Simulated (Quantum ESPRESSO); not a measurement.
# Ga2S2, 1 layer, stepped through biaxial strain, part 6 of 8

Wanted: a table for Ga2S2, 1 layer against biaxial strain, and what can be fitted to it.

Quantum ESPRESSO 7.5; plane-wave DFT, PBE, GBRV ultrasoft pseudopotentials.

So far. Step 6 (Bands along a path, -4 %): Along this path the valence top lies between K and Γ and the conduction bottom at K. Step 7 (Relaxation with pw.x, -3 %): The relaxation lowers the energy by 6 meV an atom.

### 9. Relaxing the ions, 3 %

Input file m7.relax.in:

```
&control
  prefix = 'm7.relax'
  outdir = './out'
  pseudo_dir = './pseudo'
  nstep = 40
  forc_conv_thr = 0.0003
  calculation = 'relax'
  tstress = .true.
/
&system
  ibrav = 0
  nat = 4
  ntyp = 2
  ecutwfc = 50
  ecutrho = 250
  occupations = 'smearing'
  smearing = 'fd'
  degauss = 0.002
/
&electrons
  conv_thr = 1e-09
  mixing_beta = 0.4
  electron_maxstep = 120
  mixing_mode = 'plain'
/
&ions
/
ATOMIC_SPECIES
  S   32.0600  s_pbe_v1.4.uspp.F.UPF
  Ga  69.7230  ga_pbe_v1.4.uspp.F.UPF
CELL_PARAMETERS angstrom
  3.73234861084000 0.00000000000000 0.00000000000000
  -1.86617430542000 3.23230871297000 0.00000000000000
  0.00000000000000 0.00000000000000 19.43875161000000
ATOMIC_POSITIONS crystal
  S   0.333333333300 0.666666666700 0.380485832200
  Ga  0.000000000000 0.000000000000 0.436426763900
  Ga  0.000000000000 0.000000000000 0.563573236100
  S   0.333333333300 0.666666666700 0.619514167800
K_POINTS automatic
  12 12 1 0 0 0
```

Run with:

```bash
$ OMP_NUM_THREADS=1 mpirun -n 4 pw.x -nk 4 -in m7.relax.in > m7.relax.out
```

What it wrote:

```text
[banner, memory and clock lines left out]
Program PWSCF v.7.5 starts
[...]
Message from routine setup:
[...]
number of electrons       =        50.00
     number of Kohn-Sham states=           30
     kinetic-energy cutoff     =      50.0000  Ry
     charge density cutoff     =     250.0000  Ry
[...]
number of k points=    19  Fermi-Dirac smearing, width (Ry)=  0.0020
[...]
Dense  grid:   105611 G-vectors     FFT dimensions: (  36,  36, 192)
[...]
negative rho (up, down):  1.481E-04 0.000E+00
     Starting wfcs are   32 randomized atomic wfcs
[...]
negative rho (up, down):  7.481E-05 0.000E+00
[...]
estimated scf accuracy    <       8.83787319 Ry
[...]
negative rho (up, down):  8.550E-05 0.000E+00
[...]
estimated scf accuracy    <       1.23005486 Ry
[...]
negative rho (up, down):  1.336E-04 0.000E+00
[...]
estimated scf accuracy    <       0.17589538 Ry
[...]
negative rho (up, down):  1.131E-04 0.000E+00
[...]
estimated scf accuracy    <       0.01986775 Ry
[...]
negative rho (up, down):  1.077E-04 0.000E+00
[...]
estimated scf accuracy    <       0.01262490 Ry
[...]
negative rho (up, down):  9.829E-05 0.000E+00
[...]
estimated scf accuracy    <       0.00079535 Ry
[...]
negative rho (up, down):  8.642E-05 0.000E+00
[...]
estimated scf accuracy    <       0.00029088 Ry
[...]
negative rho (up, down):  8.256E-05 0.000E+00
[...]
estimated scf accuracy    <       0.00002419 Ry
[...]
negative rho (up, down):  8.095E-05 0.000E+00
[...]
estimated scf accuracy    <       0.00000488 Ry
[...]
negative rho (up, down):  7.992E-05 0.000E+00
[...]
estimated scf accuracy    <       0.00000144 Ry
[...]
negative rho (up, down):  7.961E-05 0.000E+00
[...]
estimated scf accuracy    <       0.00000039 Ry
[...]
negative rho (up, down):  7.952E-05 0.000E+00
[...]
estimated scf accuracy    <       0.00000001 Ry
[...]
negative rho (up, down):  7.949E-05 0.000E+00
[...]
estimated scf accuracy    <          5.4E-09 Ry
[...]
negative rho (up, down):  7.948E-05 0.000E+00
[...]
estimated scf accuracy    <          3.8E-09 Ry
[...]
negative rho (up, down):  7.948E-05 0.000E+00
[...]
the Fermi energy is    -0.2563 ev
!    total energy              =    -879.07077848 Ry
     estimated scf accuracy    <          3.3E-10 Ry
     smearing contrib. (-TS)   =      -0.00000000 Ry
     internal energy E=F+TS    =    -879.07077848 Ry
[...]
one-electron contribution =   -3033.44750942 Ry
     hartree contribution      =    1518.56639634 Ry
     xc contribution           =    -113.84073796 Ry
     ewald contribution        =     749.65107255 Ry
     convergence has been achieved in  15 iterations
     negative rho (up, down):  7.948E-05 0.000E+00
[...]
Total force =     0.029562     Total SCF correction =     0.000129
[...]
negative rho (up, down):  7.948E-05 0.000E+00
[...]
negative rho (up, down):  7.710E-05 0.000E+00
[...]
negative rho (up, down):  7.767E-05 0.000E+00
[...]
estimated scf accuracy    <       0.00009669 Ry
[...]
negative rho (up, down):  8.088E-05 0.000E+00
[...]
estimated scf accuracy    <       0.00005169 Ry
[...]
negative rho (up, down):  7.911E-05 0.000E+00
[...]
estimated scf accuracy    <       0.00000171 Ry
[...]
negative rho (up, down):  8.030E-05 0.000E+00
[...]
estimated scf accuracy    <       0.00000050 Ry
[...]
negative rho (up, down):  8.073E-05 0.000E+00
[...]
estimated scf accuracy    <       0.00000005 Ry
[...]
negative rho (up, down):  8.028E-05 0.000E+00
[...]
estimated scf accuracy    <       0.00000001 Ry
[...]
negative rho (up, down):  8.008E-05 0.000E+00
[...]
estimated scf accuracy    <          3.1E-09 Ry
[...]
negative rho (up, down):  7.997E-05 0.000E+00
[...]
the Fermi energy is    -0.2477 ev
!    total energy              =    -879.07146779 Ry
     estimated scf accuracy    <          3.3E-10 Ry
     smearing contrib. (-TS)   =      -0.00000000 Ry
     internal energy E=F+TS    =    -879.07146779 Ry
[...]
one-electron contribution =   -3031.21238889 Ry
     hartree contribution      =    1517.46457169 Ry
     xc contribution           =    -113.84921174 Ry
     ewald contribution        =     748.52556115 Ry
     convergence has been achieved in   8 iterations
     negative rho (up, down):  7.997E-05 0.000E+00
[...]
Total force =     0.017498     Total SCF correction =     0.000058
[...]
negative rho (up, down):  7.997E-05 0.000E+00
[...]
negative rho (up, down):  7.789E-05 0.000E+00
[...]
negative rho (up, down):  7.844E-05 0.000E+00
[...]
estimated scf accuracy    <       0.00004268 Ry
[...]
negative rho (up, down):  8.015E-05 0.000E+00
[...]
estimated scf accuracy    <       0.00001841 Ry
[...]
negative rho (up, down):  8.020E-05 0.000E+00
[...]
estimated scf accuracy    <       0.00000134 Ry
[...]
negative rho (up, down):  8.062E-05 0.000E+00
[...]
estimated scf accuracy    <       0.00000020 Ry
[...]
negative rho (up, down):  8.083E-05 0.000E+00
[...]
estimated scf accuracy    <       0.00000002 Ry
[...]
negative rho (up, down):  8.046E-05 0.000E+00
[...]
estimated scf accuracy    <       0.00000001 Ry
[...]
negative rho (up, down):  8.035E-05 0.000E+00
[...]
estimated scf accuracy    <          1.1E-09 Ry
[...]
negative rho (up, down):  8.031E-05 0.000E+00
[...]
estimated scf accuracy    <          2.1E-10 Ry
[...]
negative rho (up, down):  8.031E-05 0.000E+00
[...]
the Fermi energy is    -0.6353 ev
!    total energy              =    -879.07181797 Ry
     estimated scf accuracy    <          2.8E-11 Ry
     smearing contrib. (-TS)   =      -0.00000000 Ry
     internal energy E=F+TS    =    -879.07181797 Ry
[...]
one-electron contribution =   -3030.49043466 Ry
     hartree contribution      =    1517.11708034 Ry
     xc contribution           =    -113.85784497 Ry
     ewald contribution        =     748.15938132 Ry
     convergence has been achieved in   9 iterations
     negative rho (up, down):  8.031E-05 0.000E+00
[...]
Total force =     0.008627     Total SCF correction =     0.000033
[...]
negative rho (up, down):  8.031E-05 0.000E+00
[...]
negative rho (up, down):  7.934E-05 0.000E+00
[...]
negative rho (up, down):  7.957E-05 0.000E+00
[...]
estimated scf accuracy    <       0.00001011 Ry
[...]
negative rho (up, down):  8.035E-05 0.000E+00
[...]
estimated scf accuracy    <       0.00000011 Ry
[...]
negative rho (up, down):  8.059E-05 0.000E+00
[...]
estimated scf accuracy    <          8.3E-09 Ry
[...]
negative rho (up, down):  8.056E-05 0.000E+00
[...]
estimated scf accuracy    <          2.2E-09 Ry
[...]
negative rho (up, down):  8.054E-05 0.000E+00
[...]
estimated scf accuracy    <          2.5E-10 Ry
[...]
negative rho (up, down):  8.054E-05 0.000E+00
[...]
estimated scf accuracy    <          1.1E-10 Ry
[...]
negative rho (up, down):  8.053E-05 0.000E+00
[...]
the Fermi energy is    -0.6298 ev
!    total energy              =    -879.07201174 Ry
     estimated scf accuracy    <          6.6E-12 Ry
     smearing contrib. (-TS)   =      -0.00000000 Ry
     internal energy E=F+TS    =    -879.07201174 Ry
[...]
one-electron contribution =   -3034.57304170 Ry
     hartree contribution      =    1519.16789933 Ry
     xc contribution           =    -113.86961677 Ry
     ewald contribution        =     750.20274739 Ry
     convergence has been achieved in   9 iterations
     negative rho (up, down):  8.053E-05 0.000E+00
[...]
Total force =     0.007135     Total SCF correction =     0.000021
[...]
negative rho (up, down):  8.053E-05 0.000E+00
[...]
negative rho (up, down):  8.292E-05 0.000E+00
[...]
negative rho (up, down):  8.182E-05 0.000E+00
[...]
estimated scf accuracy    <       0.00004819 Ry
[...]
negative rho (up, down):  8.150E-05 0.000E+00
[...]
estimated scf accuracy    <       0.00002147 Ry
[...]
negative rho (up, down):  8.089E-05 0.000E+00
[...]
estimated scf accuracy    <       0.00000067 Ry
[...]
negative rho (up, down):  8.085E-05 0.000E+00
[...]
estimated scf accuracy    <       0.00000025 Ry
[...]
negative rho (up, down):  8.070E-05 0.000E+00
[...]
estimated scf accuracy    <       0.00000001 Ry
[...]
negative rho (up, down):  8.057E-05 0.000E+00
[...]
estimated scf accuracy    <          5.0E-09 Ry
[...]
negative rho (up, down):  8.050E-05 0.000E+00
[...]
estimated scf accuracy    <          5.2E-10 Ry
[...]
negative rho (up, down):  8.046E-05 0.000E+00
[...]
estimated scf accuracy    <          1.3E-10 Ry
[...]
negative rho (up, down):  8.041E-05 0.000E+00
[...]
the Fermi energy is    -0.6281 ev
!    total energy              =    -879.07208741 Ry
     estimated scf accuracy    <          1.4E-12 Ry
     smearing contrib. (-TS)   =      -0.00000000 Ry
     internal energy E=F+TS    =    -879.07208741 Ry
[...]
one-electron contribution =   -3038.66514261 Ry
     hartree contribution      =    1521.21269828 Ry
     xc contribution           =    -113.87361876 Ry
     ewald contribution        =     752.25397569 Ry
     convergence has been achieved in   9 iterations
     negative rho (up, down):  8.041E-05 0.000E+00
[...]
Total force =     0.006345     Total SCF correction =     0.000018
[...]
negative rho (up, down):  8.041E-05 0.000E+00
[...]
negative rho (up, down):  8.608E-05 0.000E+00
[...]
negative rho (up, down):  8.320E-05 0.000E+00
[...]
estimated scf accuracy    <       0.00018085 Ry
[...]
negative rho (up, down):  8.314E-05 0.000E+00
[...]
estimated scf accuracy    <       0.00008518 Ry
[...]
negative rho (up, down):  8.086E-05 0.000E+00
[...]
estimated scf accuracy    <       0.00000203 Ry
[...]
negative rho (up, down):  8.120E-05 0.000E+00
[...]
estimated scf accuracy    <       0.00000081 Ry
[...]
negative rho (up, down):  8.083E-05 0.000E+00
[...]
estimated scf accuracy    <       0.00000004 Ry
[...]
negative rho (up, down):  8.030E-05 0.000E+00
[...]
estimated scf accuracy    <       0.00000001 Ry
[...]
negative rho (up, down):  8.006E-05 0.000E+00
[...]
estimated scf accuracy    <          1.4E-09 Ry
[...]
negative rho (up, down):  7.993E-05 0.000E+00
[...]
estimated scf accuracy    <          2.0E-10 Ry
[...]
negative rho (up, down):  7.981E-05 0.000E+00
[...]
the Fermi energy is    -0.6258 ev
!    total energy              =    -879.07217305 Ry
     estimated scf accuracy    <          4.4E-12 Ry
     smearing contrib. (-TS)   =      -0.00000000 Ry
     internal energy E=F+TS    =    -879.07217305 Ry
[...]
one-electron contribution =   -3046.12414431 Ry
     hartree contribution      =    1524.93726543 Ry
     xc contribution           =    -113.87904226 Ry
     ewald contribution        =     755.99374809 Ry
     convergence has been achieved in   9 iterations
     negative rho (up, down):  7.981E-05 0.000E+00
[...]
Total force =     0.003423     Total SCF correction =     0.000001
[...]
negative rho (up, down):  7.981E-05 0.000E+00
[...]
negative rho (up, down):  8.245E-05 0.000E+00
[...]
negative rho (up, down):  8.112E-05 0.000E+00
[...]
estimated scf accuracy    <       0.00005080 Ry
[...]
negative rho (up, down):  8.089E-05 0.000E+00
[...]
estimated scf accuracy    <       0.00002357 Ry
[...]
negative rho (up, down):  7.990E-05 0.000E+00
[...]
estimated scf accuracy    <       0.00000046 Ry
[...]
negative rho (up, down):  8.004E-05 0.000E+00
[...]
estimated scf accuracy    <       0.00000019 Ry
[...]
negative rho (up, down):  7.977E-05 0.000E+00
[...]
estimated scf accuracy    <          5.5E-09 Ry
[...]
negative rho (up, down):  7.951E-05 0.000E+00
[...]
estimated scf accuracy    <          1.8E-09 Ry
[...]
negative rho (up, down):  7.940E-05 0.000E+00
[...]
estimated scf accuracy    <          4.8E-10 Ry
[...]
negative rho (up, down):  7.935E-05 0.000E+00
[...]
estimated scf accuracy    <          9.5E-11 Ry
[...]
negative rho (up, down):  7.932E-05 0.000E+00
[...]
estimated scf accuracy    <          4.8E-11 Ry
[...]
negative rho (up, down):  7.929E-05 0.000E+00
[...]
the Fermi energy is    -0.6249 ev
!    total energy              =    -879.07218891 Ry
     estimated scf accuracy    <          5.2E-13 Ry
     smearing contrib. (-TS)   =      -0.00000000 Ry
     internal energy E=F+TS    =    -879.07218891 Ry
[...]
one-electron contribution =   -3049.86787295 Ry
     hartree contribution      =    1526.80493270 Ry
     xc contribution           =    -113.88062996 Ry
     ewald contribution        =     757.87138131 Ry
     convergence has been achieved in  10 iterations
     negative rho (up, down):  7.929E-05 0.000E+00
[...]
Total force =     0.000825     Total SCF correction =     0.000004
[...]
negative rho (up, down):  7.929E-05 0.000E+00
[...]
negative rho (up, down):  7.938E-05 0.000E+00
[...]
negative rho (up, down):  7.934E-05 0.000E+00
[...]
estimated scf accuracy    <       0.00000007 Ry
[...]
negative rho (up, down):  7.931E-05 0.000E+00
[...]
estimated scf accuracy    <       0.00000002 Ry
[...]
negative rho (up, down):  7.930E-05 0.000E+00
[...]
estimated scf accuracy    <          4.6E-09 Ry
[...]
negative rho (up, down):  7.929E-05 0.000E+00
[...]
estimated scf accuracy    <          3.6E-10 Ry
[...]
negative rho (up, down):  7.928E-05 0.000E+00
[...]
estimated scf accuracy    <          4.8E-11 Ry
[...]
negative rho (up, down):  7.928E-05 0.000E+00
[...]
the Fermi energy is    -0.6250 ev
!    total energy              =    -879.07218974 Ry
     estimated scf accuracy    <          4.6E-12 Ry
     smearing contrib. (-TS)   =      -0.00000000 Ry
     internal energy E=F+TS    =    -879.07218974 Ry
[...]
one-electron contribution =   -3049.79569598 Ry
     hartree contribution      =    1526.76816426 Ry
     xc contribution           =    -113.88006459 Ry
     ewald contribution        =     757.83540657 Ry
     convergence has been achieved in   6 iterations
     negative rho (up, down):  7.928E-05 0.000E+00
[...]
Total force =     0.000224     Total SCF correction =     0.000006
[...]
negative rho (up, down):  7.928E-05 0.000E+00
[...]
```

The job ended after 4.4 min (4 MPI ranks of Arm Neoverse V1, shared host; peak memory 0.8 GiB; 17 min of CPU time).

The steps of the relaxation:

```
step  energy less that of the first step (eV)  largest force (eV/Å)
   1                                   0.0000                0.3836
   2                                  -0.0094                0.2632
   3                                  -0.0141                0.1567
   4                                  -0.0159                0.1030
   5                                  -0.0168                0.1238
   6                                  -0.0178                0.1146
   7                                  -0.0190                0.0613
   8                                  -0.0192                0.0117
   9                                  -0.0192                0.0030
```

The atoms that moved most (Å):

```
atom     dx     dy      dz  length
  S4  0.000  0.000  -0.050   0.050
  S1  0.000  0.000   0.050   0.050
```

Final coordinates:

```xyz
4
Lattice="3.7323 0.0000 0.0000 -1.8662 3.2323 0.0000 0.0000 0.0000 19.4388" Properties=species:S:1:pos:R:3
S     0.0000    2.1549    7.4457
Ga    0.0000    0.0000    8.4816
Ga    0.0000    0.0000   10.9572
S     0.0000    2.1549   11.9930
```

The relaxation lowers the energy by 5 meV an atom.

Numbers from this step:

| Property | Result |
| --- | --- |
| free energy | -11960.3864 eV |
| Fermi energy | -0.625 eV |

### 10. Ground state, 3 %

Input file m7.scf.in:

```
&control
  prefix = 'm7.scf'
  outdir = './out'
  pseudo_dir = './pseudo'
  calculation = 'scf'
  tprnfor = .true.
/
&system
  ibrav = 0
  nat = 4
  ntyp = 2
  ecutwfc = 40
  ecutrho = 200
  occupations = 'smearing'
  smearing = 'fd'
  degauss = 0.002
  nbnd = 29
/
&electrons
  conv_thr = 1e-09
  mixing_beta = 0.4
  electron_maxstep = 120
  mixing_mode = 'plain'
/
ATOMIC_SPECIES
  S   32.0600  s_pbe_v1.4.uspp.F.UPF
  Ga  69.7230  ga_pbe_v1.4.uspp.F.UPF
CELL_PARAMETERS angstrom
  3.73234861084000 0.00000000000000 0.00000000000000
  -1.86617430542000 3.23230871297000 0.00000000000000
  0.00000000000000 0.00000000000000 19.43875161000000
ATOMIC_POSITIONS crystal
  S   0.333333333300 0.666666666700 0.383034341400
  Ga  0.000000000000 0.000000000000 0.436324178000
  Ga  0.000000000000 0.000000000000 0.563675822000
  S   0.333333333300 0.666666666700 0.616965658600
K_POINTS automatic
  12 12 1 0 0 0
```

Run with:

```bash
$ OMP_NUM_THREADS=1 mpirun -n 4 pw.x -nk 4 -in m7.scf.in > m7.scf.out
```

What it wrote:

```text
[banner, memory and clock lines left out]
Program PWSCF v.7.5 starts
[...]
Message from routine setup:
[...]
number of electrons       =        50.00
     number of Kohn-Sham states=           29
     kinetic-energy cutoff     =      40.0000  Ry
     charge density cutoff     =     200.0000  Ry
[...]
number of k points=    19  Fermi-Dirac smearing, width (Ry)=  0.0020
[...]
Dense  grid:    75501 G-vectors     FFT dimensions: (  32,  32, 180)
[...]
negative rho (up, down):  2.415E-03 0.000E+00
     Starting wfcs are   32 randomized atomic wfcs
[...]
negative rho (up, down):  1.322E-03 0.000E+00
[...]
estimated scf accuracy    <       8.69084260 Ry
[...]
negative rho (up, down):  9.624E-04 0.000E+00
[...]
estimated scf accuracy    <       1.03104169 Ry
[...]
negative rho (up, down):  7.022E-04 0.000E+00
[...]
estimated scf accuracy    <       0.12347806 Ry
[...]
negative rho (up, down):  5.684E-04 0.000E+00
[...]
estimated scf accuracy    <       0.01710417 Ry
[...]
negative rho (up, down):  4.775E-04 0.000E+00
[...]
estimated scf accuracy    <       0.00970586 Ry
[...]
negative rho (up, down):  4.219E-04 0.000E+00
[...]
estimated scf accuracy    <       0.00064875 Ry
[...]
negative rho (up, down):  3.889E-04 0.000E+00
[...]
estimated scf accuracy    <       0.00016249 Ry
[...]
negative rho (up, down):  3.696E-04 0.000E+00
[...]
estimated scf accuracy    <       0.00002906 Ry
[...]
negative rho (up, down):  3.582E-04 0.000E+00
[...]
estimated scf accuracy    <       0.00000032 Ry
[...]
negative rho (up, down):  3.511E-04 0.000E+00
[...]
estimated scf accuracy    <       0.00000136 Ry
[...]
negative rho (up, down):  3.469E-04 0.000E+00
[...]
estimated scf accuracy    <       0.00000021 Ry
[...]
negative rho (up, down):  3.444E-04 0.000E+00
[...]
estimated scf accuracy    <       0.00000002 Ry
[...]
negative rho (up, down):  3.429E-04 0.000E+00
[...]
estimated scf accuracy    <          1.4E-09 Ry
[...]
negative rho (up, down):  3.406E-04 0.000E+00
[...]
the Fermi energy is    -0.7706 ev
!    total energy              =    -879.06680837 Ry
     estimated scf accuracy    <          3.9E-11 Ry
     smearing contrib. (-TS)   =      -0.00000000 Ry
     internal energy E=F+TS    =    -879.06680837 Ry
[...]
one-electron contribution =   -3049.79774291 Ry
     hartree contribution      =    1526.77759966 Ry
     xc contribution           =    -113.88207156 Ry
     ewald contribution        =     757.83540644 Ry
     convergence has been achieved in  14 iterations
     negative rho (up, down):  3.406E-04 0.000E+00
[...]
Total force =     0.000313     Total SCF correction =     0.000072
[...]
```

Elapsed: 31 s, on 4 MPI ranks; peak memory 0.47 GiB; 2.1 min of CPU time.

This step gave:

* free energy: -11960.3132 eV
* Fermi energy: -0.7706 eV
* valence top, on the run's zero: -1.457 eV
* conduction bottom, on the run's zero: 0.2640 eV
* gap by band count: 1.721 eV

(Part 6 of 8 ends here.)

[Logs are printed without paths, hosts, clocks, repeated set-up lines and the standing remarks that a program may print on its own settings, such as how far it seeks lower states.]

[Hosts, paths, dates, database ids (printed as entryN), source tags and the programs' standing remarks are cut or masked in the printed files.]

[Maps of the electrostatic potential energy from the unnamed code leave out the sawtooth potential of an applied field or a dipole correction, so their vacuum need not be flat; planar profiles and work functions include it.]
